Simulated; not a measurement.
## Scatterers in a linear Na chain

Aim: how strongly do single defects scatter electrons in this chain?

Program: an electronic-structure code. Level of theory: DFT LDA, plane waves, PAW; relaxation of a chain's period, in the first sound run; inputs show where later runs differ. Results are calculated unless marked as measured.

### Step 1. The structure

The cell holds 1 atom: 1 Na. Cell: a = 7.500 Å, b = 7.500 Å, c = 3.088 Å, α = 90.0°, β = 90.0°, γ = 90.0°. Vacuum lies along a and b. The structure's axis is c.

### Step 2. Relaxing the period

Band widths follow the bond lengths, so the chain is relaxed first. The atoms and the third cell vector are free; the box across stays fixed as vacuum. Moments are seeded so that a magnetic state can form if it lies lower. A Fermi-Dirac smearing is set since the result may be a metal. The pressure printed is a third of the stress's trace over the whole box, vacuum included; only the stress along the axis is relaxed.

The input, input.yaml:

```yaml
crystal:
  lattice:
    - [7.5, 0.0, 0.0]
    - [0.0, 7.5, 0.0]
    - [0.0, 0.0, 3.0876]
  atoms:
    - { symbol: Na, position: [0.5, 0.5, 0.0], spin: 0.5 }
magnetization:
  spin_polarized: true
kpoints:
  mp_grid: { grid: [1, 1, 26] }
scf:
  occupations: { method: fermi_dirac, width: 0.05 }
hamiltonian:
  xc: lda
relax:
  cell: { fix: [a, b, alpha, beta, gamma] }
  max_steps: 60
```

The run is started by

```
> dft run input.yaml --threads 4 --pin off --max-ram 8192MiB --backend cpu --events-out ev --progress --plain --runs-dir out
```

Numbers of over 12 decimals in the logs are rounded to 6 here.

What it wrote:

```text
Engine: dft, x86_64-unknown-linux-gnu
Pseudopotentials: kind: paw
Pseudopotential: Na, paw, valence charge 9, recommended cutoff 420 eV (normal), Na.paw
Functional definition: SPW92
  exchange = slater_x
  correlation = pw_c
Crystal: 1 atoms, lattice volume = 173.678 Å³
Basis set: ecut = 420 eV, 3395 PW (Γ)
Bands: 9, of which v1, the nominal top of the filled ones, is band 5 counted from 1 (4 counted from 0)
Symmetry: 16 space group operations
Space group: P4/mmm (ITA 123), of the structure as read, at distance tolerance 5.6e-5 Å
Magnetic group: BNS 123.339 (UNI 999), of the structure as read, at distance tolerance 5.6e-5 Å
k-points: 14 of 26
Non-local potential: Na, projectors of the file, l = 0: 3, l = 1: 2, l = 2: 1
PAW form: soft (Blöchl's): semilocal exchange-correlation on the pseudo side does not see the compensation charge
PAW frozen core: Na, regenerated for the run's functional, and the local potential with it (the file was generated under x = pbe(κ = 0.804, μ = 0.219515), c = pbe(β = 0.066725))
PAW one-centre angular grid: Na, 110 points (default); XC on 64 Gauss nodes
Initial density: superposition of atomic densities (neutral atoms: chi_scale 0, normalization atom)
Starting moments: Σ|m| = 0.5 μB on 1 of 1 site
Initial wavefunctions: pseudopotential atomic-orbital guess
Functional: x = slater, c = lda
iter 1 solved again at ethr=2.31e-4 eV; its pass at ethr=3.10e-3 eV (dr2=2.08e-2 eV) is discarded
SCF iter   1: F=—  HF=-1465.960201 eV  |F-HF|=—  |Δ(HF+E_count)|=         —  Δρ=1.79e-2 (↑1.79e-2 ↓1.48e-2)  dr2=2.14e-2  dr2_m=4.22e-1  M=0.015 μB ∫|m|=0.032 μB  β_m=0.30  ethr=2.31e-4  ⟨swp⟩=1.1  Hψ=2040  notcnv=0
preconditioner: auto → none  [insulator: Δε(μ)=0.205 eV  Ē_g=4.137 eV  σ=0.050 eV  W_gap=0.77  n_scr=8 (ndim 8)  ℏωp=2.8 eV  f_vac=0.529  D(μ)=0.36/eV (n_scr^D=0)  ε∞_Penn≈1.5]
SCF iter   2: F=—  HF=-1466.002215 eV  |F-HF|=—  |Δ(HF+E_count)|=   4.20e-2  Δρ=1.23e-2 (↑1.23e-2 ↓1.09e-2)  dr2=7.93e-3  dr2_m=2.14e-1  M=0.010 μB ∫|m|=0.023 μB  β_m=0.30  ethr=2.31e-4  ⟨swp⟩=1.6  Hψ=357  notcnv=0
SCF iter   3: F=—  HF=-1466.025510 eV  |F-HF|=—  |Δ(HF+E_count)|=   2.33e-2  Δρ=8.46e-3 (↑8.06e-3 ↓8.46e-3)  dr2=5.42e-4  dr2_m=1.09e-1  M=0.007 μB ∫|m|=0.017 μB  β_m=0.30  ethr=8.81e-5  ⟨swp⟩=2.5  Hψ=444  notcnv=0
SCF iter   4: F=—  HF=-1466.037336 eV  |F-HF|=—  |Δ(HF+E_count)|=   1.18e-2  Δρ=5.89e-3 (↑5.88e-3 ↓5.89e-3)  dr2=1.67e-5  dr2_m=5.51e-2  M=0.005 μB ∫|m|=0.013 μB  β_m=0.30  ethr=6.02e-6  ⟨swp⟩=1.8  Hψ=322  notcnv=0
SCF iter   5: F=—  HF=-1466.043285 eV  |F-HF|=—  |Δ(HF+E_count)|=   5.95e-3  Δρ=4.20e-3 (↑4.19e-3 ↓4.20e-3)  dr2=6.79e-6  dr2_m=2.80e-2  M=0.004 μB ∫|m|=0.009 μB  β_m=0.30  ethr=1.86e-7  ⟨swp⟩=2.0  Hψ=378  notcnv=0
SCF iter   6: F=—  HF=-1466.046302 eV  |F-HF|=—  |Δ(HF+E_count)|=   3.02e-3  Δρ=2.99e-3 (↑2.99e-3 ↓2.99e-3)  dr2=3.42e-8  dr2_m=1.43e-2  M=0.003 μB ∫|m|=0.007 μB  β_m=0.30  ethr=1.11e-9  ⟨swp⟩=3.0  Hψ=976  notcnv=0
Mixer restart at iter 6: flushing history
spin-set hold released at iteration 6 (site moments contracting): the magnetisation degrees of freedom join the quasi-Newton model from the next iteration; the mixer history was flushed
SCF iter   7: F=—  HF=-1466.047831 eV  |F-HF|=—  |Δ(HF+E_count)|=   1.53e-3  Δρ=2.14e-3 (↑2.14e-3 ↓2.14e-3)  dr2=1.31e-8  dr2_m=7.26e-3  M=0.002 μB ∫|m|=0.005 μB  β_m=0.65  ethr=3.80e-10  ⟨swp⟩=4.6  Hψ=773  notcnv=0
SCF iter   8: F=—  HF=-1466.049420 eV  |F-HF|=—  |Δ(HF+E_count)|=   1.59e-3  Δρ=2.40e-5 (↑2.40e-5 ↓2.36e-5)  dr2=5.16e-9  dr2_m=8.98e-7  M=0.000 μB ∫|m|=0.000 μB  β_m=0.82  ethr=1.45e-10  ⟨swp⟩=6.0  Hψ=958  notcnv=0
SCF iter   9: F=—  HF=-1466.049422 eV  |F-HF|=—  |Δ(HF+E_count)|=   1.39e-6  Δρ=5.72e-6 (↑5.13e-6 ↓5.72e-6)  dr2=1.44e-9  dr2_m=4.63e-8  M=0.000 μB ∫|m|=0.000 μB  β_m=0.91  ethr=5.73e-11  ⟨swp⟩=3.6  Hψ=656  notcnv=0
SCF iter  10: F=—  HF=-1466.049422 eV  |F-HF|=—  |Δ(HF+E_count)|=   8.59e-8  Δρ=8.81e-7 (↑8.81e-7 ↓8.70e-7)  dr2=2.39e-9  dr2_m=3.15e-11  M=0.000 μB ∫|m|=0.000 μB  β_m=0.73  ethr=1.60e-11  ⟨swp⟩=3.2  Hψ=606  notcnv=0
SCF iter  11: F=—  HF=-1466.049422 eV  |F-HF|=—  |Δ(HF+E_count)|=   1.85e-9  Δρ=1.19e-7 (↑1.19e-7 ↓1.18e-7)  dr2=1.79e-13  dr2_m=2.23e-11  M=0.000 μB ∫|m|=0.000 μB  β_m=0.87  ethr=1.60e-11  ⟨swp⟩=3.0  Hψ=616  notcnv=0
SCF iter  12: F=-1466.049422 eV  HF=-1466.049422 eV  |F-HF|=2.73e-12  |Δ(HF+E_count)|=  1.29e-10  Δρ=1.96e-8 (↑1.89e-8 ↓1.96e-8)  dr2=3.75e-15  dr2_m=5.88e-13  M=0.000 μB ∫|m|=0.000 μB  ethr=1.00e-12  ⟨swp⟩=1.8  Hψ=396  notcnv=0
WARN: the starting moments were not kept: the SCF closed with an absolute magnetisation of 1.0e-6 μB, where they sum to 0.5 μB in size (1 site). That is at most 0.1 of that sum. Measured as dr2_m measures the in/out step, that magnetisation stands 1.0e-13 eV from none, at or under the dr2_threshold of 1.0e-7 eV: it is no larger than a step whose dr2_m would equal this threshold. The system may hold no moment; this SC [...]
SCF 1 converged in 12 iterations: F = -1466.049422 eV  dr2 = 3.75e-15
  greatest PAW one-centre occupation: 0.999 electrons in one spin orbital (limit 2), on the Na atom at site 0 (counted from 0), in its partial waves of l = 0
relax step   1: F+E_penalty+E_count = -1466.04942171 eV  Δ(F+E_penalty+E_count) = +0.000e0 eV  max|allowed force component| = 0.000e0 eV/Å  Δτ_max = 0.0000 Å  P = -0.146 GPa  Ω = 173.678 Å³  fix = [a, b, alpha, beta, gamma]  reactions: a -0.394, b -0.394 GPa  (12 SCF iters, dr2 threshold 1.00e-7 eV, accepted)
Crystal: 1 atoms, lattice volume = 174.692 Å³
Basis set: ecut = 420 eV, 3427 PW (Γ)
Initial density: handed on by an earlier stage of this run
Starting moments: Σ|m| = 0.5 μB on 1 of 1 site; this step starts from the density that it was given
Initial wavefunctions: those handed on with the density
iter 1 solved again at ethr=8.54e-8 eV; its pass at ethr=3.10e-3 eV (dr2=7.69e-6 eV) is discarded
SCF iter   1: F=—  HF=-1466.051505 eV  |F-HF|=—  |Δ(HF+E_count)|=         —  Δρ=9.81e-5 (↑9.81e-5 ↓8.06e-5)  dr2=4.25e-6  dr2_m=1.25e-5  M=-0.000 μB ∫|m|=0.000 μB  β_m=0.30  ethr=8.54e-8  ⟨swp⟩=2.9  Hψ=2145  notcnv=0
preconditioner: auto → none  [insulator: Δε(μ)=0.300 eV  Ē_g=4.089 eV  σ=0.050 eV  W_gap=0.91  n_scr=8 (ndim 8)  ℏωp=2.8 eV  f_vac=0.555  D(μ)=0.28/eV (n_scr^D=0)  ε∞_Penn≈1.5]
SCF iter   2: F=—  HF=-1466.051509 eV  |F-HF|=—  |Δ(HF+E_count)|=   4.02e-6  Δρ=6.81e-5 (↑6.81e-5 ↓5.70e-5)  dr2=1.77e-6  dr2_m=6.14e-6  M=-0.000 μB ∫|m|=0.000 μB  β_m=0.63  ethr=4.72e-8  ⟨swp⟩=1.0  Hψ=252  notcnv=0
[...]
SCF iter   3: F=—  HF=-1466.059495 eV  |F-HF|=—  |Δ(HF+E_count)|=   2.35e-4  Δρ=2.24e-5 (↑2.02e-5 ↓2.24e-5)  dr2=4.72e-7  dr2_m=6.05e-7  M=-0.000 μB ∫|m|=0.000 μB  β_m=0.65  ethr=1.11e-6  ⟨swp⟩=2.4  Hψ=349  notcnv=0
SCF iter   4: F=—  HF=-1466.059494 eV  |F-HF|=—  |Δ(HF+E_count)|=   8.02e-7  Δρ=7.36e-6 (↑7.36e-6 ↓4.30e-6)  dr2=2.27e-8  dr2_m=5.13e-8  M=-0.000 μB ∫|m|=0.000 μB  β_m=0.69  ethr=1.11e-9  ⟨swp⟩=4.0  Hψ=746  notcnv=0
iter 5 did not close the SCF: its close was put off for a magnetic moment that had not settled (scf_convergence_deferred on its scf_iter line)
SCF iter   5: F=-1466.059494 eV  HF=-1466.059494 eV  |F-HF|=3.67e-9  |Δ(HF+E_count)|=   5.99e-8  Δρ=1.52e-6 (↑1.52e-6 ↓1.18e-6)  dr2=2.64e-10  dr2_m=3.02e-9  M=-0.000 μB ∫|m|=0.000 μB  β_m=0.84  ethr=2.53e-10  ⟨swp⟩=2.0  Hψ=842  notcnv=0
iter 6 did not close the SCF: its close was put off for a magnetic moment that had not settled (scf_convergence_deferred on its scf_iter line)
SCF iter   6: F=-1466.059494 eV  HF=-1466.059494 eV  |F-HF|=1.04e-10  |Δ(HF+E_count)|=   4.67e-9  Δρ=1.29e-7 (↑1.29e-7 ↓1.21e-7)  dr2=3.21e-13  dr2_m=2.59e-11  M=-0.000 μB ∫|m|=0.000 μB  β_m=0.89  ethr=2.93e-12  ⟨swp⟩=1.0  Hψ=746  notcnv=0
SCF iter   7: F=-1466.059494 eV  HF=-1466.059494 eV  |F-HF|=6.14e-12  |Δ(HF+E_count)|=  1.33e-10  Δρ=2.71e-8 (↑2.51e-8 ↓2.71e-8)  dr2=5.02e-14  dr2_m=1.13e-12  M=-0.000 μB ∫|m|=0.000 μB  ethr=1.00e-12  ⟨swp⟩=1.0  Hψ=630  notcnv=0
the starting moments were not kept: the SCF closed with an absolute magnetisation of 1.3e-6 μB, where they sum to 0.5 μB in size (1 site). That is at most 0.1 of that sum. Measured as dr2_m measures the in/out step, that magnetisation stands 1.2e-13 eV from none, at or under the dr2_threshold of 1.0e-7 eV: it is no larger than a step whose dr2_m would equal this threshold.
SCF 3 converged in 7 iterations: F = -1466.059494 eV  dr2 = 5.02e-14
relax step   3: F+E_penalty+E_count = -1466.05949430 eV  Δ(F+E_penalty+E_count) = -7.981e-3 eV  max|allowed force component| = 0.000e0 eV/Å  Δτ_max = 0.0000 Å  P = -0.243 GPa  Ω = 182.254 Å³  energy of the carried Pulay correction = -6.050e-6 eV  fix = [a, b, alpha, beta, gamma]  reactions: a -0.384, b -0.384 GPa  (7 SCF iters, dr2 threshold 1.00e-7 eV, accepted)
[...]
relax step   4: F+E_penalty+E_count = -1466.05964666 eV  Δ(F+E_penalty+E_count) = -1.524e-4 eV  max|allowed force component| = 0.000e0 eV/Å  Δτ_max = 0.0000 Å  P = -0.254 GPa  Ω = 183.360 Å³  energy of the carried Pulay correction = -6.802e-6 eV  fix = [a, b, alpha, beta, gamma]  reactions: a -0.383, b -0.383 GPa  (6 SCF iters, accepted)
Initial wavefunctions: pseudopotential atomic-orbital guess (no wavefunctions were taken with the density)
iter 1 solved again at ethr=8.60e-8 eV; its pass at ethr=3.10e-3 eV (dr2=7.74e-6 eV) is discarded
SCF iter   1: F=—  HF=-1466.058860 eV  |F-HF|=—  |Δ(HF+E_count)|=         —  Δρ=9.18e-5 (↑9.18e-5 ↓9.18e-5)  dr2=1.67e-6  dr2_m=8.14e-13  M=-0.000 μB ∫|m|=0.000 μB  β_m=0.30  ethr=8.60e-8  ⟨swp⟩=3.1  Hψ=2376  notcnv=0
preconditioner: auto → none  [insulator: Δε(μ)=0.273 eV  Ē_g=3.958 eV  σ=0.050 eV  W_gap=0.88  n_scr=8 (ndim 8)  ℏωp=2.7 eV  f_vac=0.549  D(μ)=0.36/eV (n_scr^D=0)  ε∞_Penn≈1.5]
SCF iter   2: F=—  HF=-1466.059303 eV  |F-HF|=—  |Δ(HF+E_count)|=   4.43e-4  Δρ=6.42e-5 (↑6.42e-5 ↓6.42e-5)  dr2=6.51e-7  dr2_m=4.27e-13  M=-0.000 μB ∫|m|=0.000 μB  β_m=0.50  ethr=1.85e-8  ⟨swp⟩=1.5  Hψ=266  notcnv=0
SCF iter   3: F=—  HF=-1466.059666 eV  |F-HF|=—  |Δ(HF+E_count)|=   3.63e-4  Δρ=1.77e-5 (↑1.77e-5 ↓1.77e-5)  dr2=6.06e-8  dr2_m=9.73e-14  M=-0.000 μB ∫|m|=0.000 μB  β_m=0.62  ethr=7.24e-9  ⟨swp⟩=1.6  Hψ=270  notcnv=0
SCF iter   4: F=—  HF=-1466.059694 eV  |F-HF|=—  |Δ(HF+E_count)|=   2.83e-5  Δρ=1.37e-7 (↑1.34e-7 ↓1.37e-7)  dr2=2.22e-10  dr2_m=2.12e-14  M=-0.000 μB ∫|m|=0.000 μB  β_m=0.64  ethr=6.73e-10  ⟨swp⟩=1.5  Hψ=266  notcnv=0
SCF iter   5: F=—  HF=-1466.059694 eV  |F-HF|=—  |Δ(HF+E_count)|=  1.56e-10  Δρ=4.65e-8 (↑4.65e-8 ↓4.62e-8)  dr2=2.78e-11  dr2_m=4.20e-15  M=-0.000 μB ∫|m|=0.000 μB  β_m=0.76  ethr=2.46e-12  ⟨swp⟩=2.5  Hψ=368  notcnv=0
SCF iter   6: F=-1466.059694 eV  HF=-1466.059694 eV  |F-HF|=1.59e-12  |Δ(HF+E_count)|=  1.36e-10  Δρ=4.27e-9 (↑4.12e-9 ↓4.27e-9)  dr2=1.07e-12  dr2_m=6.99e-17  M=-0.000 μB ∫|m|=0.000 μB  ethr=1.00e-12  ⟨swp⟩=4.4  Hψ=758  notcnv=0
the starting moments were not kept: the SCF closed with an absolute magnetisation of 8.8e-9 μB, where they sum to 0.5 μB in size (1 site). That is at most 0.1 of that sum. Measured as dr2_m measures the in/out step, that magnetisation stands 5.4e-18 eV from none, at or under the dr2_threshold of 1.0e-11 eV: it is no larger than a step whose dr2_m would equal this threshold.
SCF 5 converged in 6 iterations: F = -1466.059694 eV  dr2 = 1.07e-12
relax step   5: F+E_penalty+E_count = -1466.05969439 eV  Δ(F+E_penalty+E_count) = -4.773e-5 eV  max|allowed force component| = 0.000e0 eV/Å  Δτ_max = 0.0000 Å  P = -0.253 GPa  Ω = 183.360 Å³  fix = [a, b, alpha, beta, gamma]  reactions: a -0.383, b -0.383 GPa  stress off target by 7.80e-3 GPa on what of the cell is left free  SCF on the basis re-selected at this cell (its energy is not comparable with the rows above)  (6 SCF iters)
basis re-selected at this cell: Δ(F+E_penalty+E_count) = -4.773e-5 eV, ΔP = +0.001 GPa vs the last step (what re-selecting the basis moved, of the pressure what is left beyond the Pulay correction that the steps carried, after the strain that the cell walked since its last selection, with what the two solves' SCF thresholds leave and, on support functions, any second-order correction that the steps lacked; it is no measure of the basis error at this ecutwfc). This SCF's stress stands 7.80e-3 GPa from its target on what of the cell is left free (relax.cell.stress_tol is 5.00e-2 GPa) and its largest allowed force component is 0.00e0 eV/Å (relax.f_tol is 1.00e-2 eV/Å): [rest of the remark cut]
SCF converged after 6 iterations
Magnetization: -0.0000 μB (4.5000 up, 4.5000 down)
Absolute magnetization: 0.0000 μB (∫|ρ↑−ρ↓|, with the PAW one-centre terms)
Spin contamination: 0.0000 ħ² per cell (⟨S²⟩ above its minimum at these occupations)
Per-site moments (μB) at R_I (Å): [(-3.076851130379333e-9, 1.344641)]
Free energy (F): -1466.059694 eV
Harris-Foulkes:  -1466.059694 eV  (|F-HF|=1.59e-12)
Internal energy: -1466.056108 eV  (E = F + TS)
E sigma→0 (E₀):  -1466.057901 eV
Entropy (-TS):   -0.003587 eV (-3.587 meV/atom)
Fermi energy:    -2.318674 eV
--- Per-component energies (eV) ---
  E_band       = -279.971791
  E_kinetic    = 119.325449
  E_local      = -1989.513113  (includes V_loc(G=0)·N_el)
  E_nonlocal   = 116.557389
  E_hartree    = 780.802666
  E_xc         = -36.362762
  E_vxc        = -47.313418  (∫ρ·V_xc dr)
  E_paw        = -244.750532  (= ΣΔE_a)
  E_vpaw       = -40.633453  (= ΣTr[D̂ρ^β])
  E_aug_tail   = -0.000015  (compensation charges beyond the density's cutoff)
  E_ewald      = -212.256082
  E_core_change = 0.140890  (= ΣΔE_core)
  E_smearing   = -0.003587  (= −TS)
  E_closure    = -0.000000  (closes the sum)
  Σ components = -1466.059694   (vs F -1466.059694, Δ=0.00e0)
--- Forces (eV/Å), atoms counted from 1 ---
  atom   1  Na     0.00000000     0.00000000     0.00000000
  max |Σ_I F_I| component: 1.01e-28 eV/Å
--- Stress (GPa, compression-positive) ---
       -0.382712       0.000000       0.000000
        0.000000      -0.382712       0.000000
        0.000000       0.000000       0.007795
  P = ⅓ Tr σ = -0.2525 GPa (-2.525 kbar)
--- Relaxed structure (4 steps of the walk, 4 accepted, 1 SCFs on fresh bases) ---
  F+E_penalty+E_count = -1466.05969439 eV   max|allowed force component| = 0.000e0 eV/Å   (the final SCF, on the basis selected at the relaxed cell)
  cell:  # Å, volume = 183.3602 Å³
    - [7.5, 0.0, 0.0]
    - [0.0, 7.5, 0.0]
    - [0.0, 0.0, 3.259736]
  atoms:
    - { symbol: Na, position: [0.5, 0.5, 0.0] }
```

Run time: 2.4 s. Hardware: 4 threads of Intel Xeon Platinum 8488C (Sapphire Rapids), shared host; peak memory 0.41 GiB.

The steps of the relaxation:

| step | energy less that of the first step (eV) | largest force component (eV/Å) | pressure (GPa) | volume (Å³) |
| --- | --- | --- | --- | --- |
| 1 | 0.0000 | 0.0000 | -0.15 | 173.68 |
| 2 | -0.0021 | 0.0000 | -0.16 | 174.69 |
| 3 | -0.0101 | 0.0000 | -0.24 | 182.25 |
| 4 | -0.0102 | 0.0000 | -0.25 | 183.36 |
| 5* | -0.0103 | 0.0000 | -0.25 | 183.36 |

Relaxation steps marked * repeat the geometry before them on a plane-wave basis chosen anew for their cell, so energy and pressure can jump there.

| cell as run | before | after | change |
| --- | --- | --- | --- |
| c (Å) | 3.088 | 3.260 | +5.6 % |

Final coordinates:

```
Na
1.0
     7.50000    0.00000    0.00000
     0.00000    7.50000    0.00000
     0.00000    0.00000    3.25974
Na
1
Direct
  0.50000 0.50000 0.00000
```

This step gave:

* energy at zero smearing: -1466.0579 eV
* cell length along the wire: 3.260 Å

The cell's length comes to 3.260 Å with no moment.

(Continued in part 2 of 6.)

[Logs are printed without paths, hosts, clocks, repeated set-up lines and the standing remarks that a program may print on its own settings, such as how far it seeks lower states.]

[Hosts, paths, dates, database ids (printed as entryN), source tags and the programs' standing remarks are cut or masked in the printed files.]
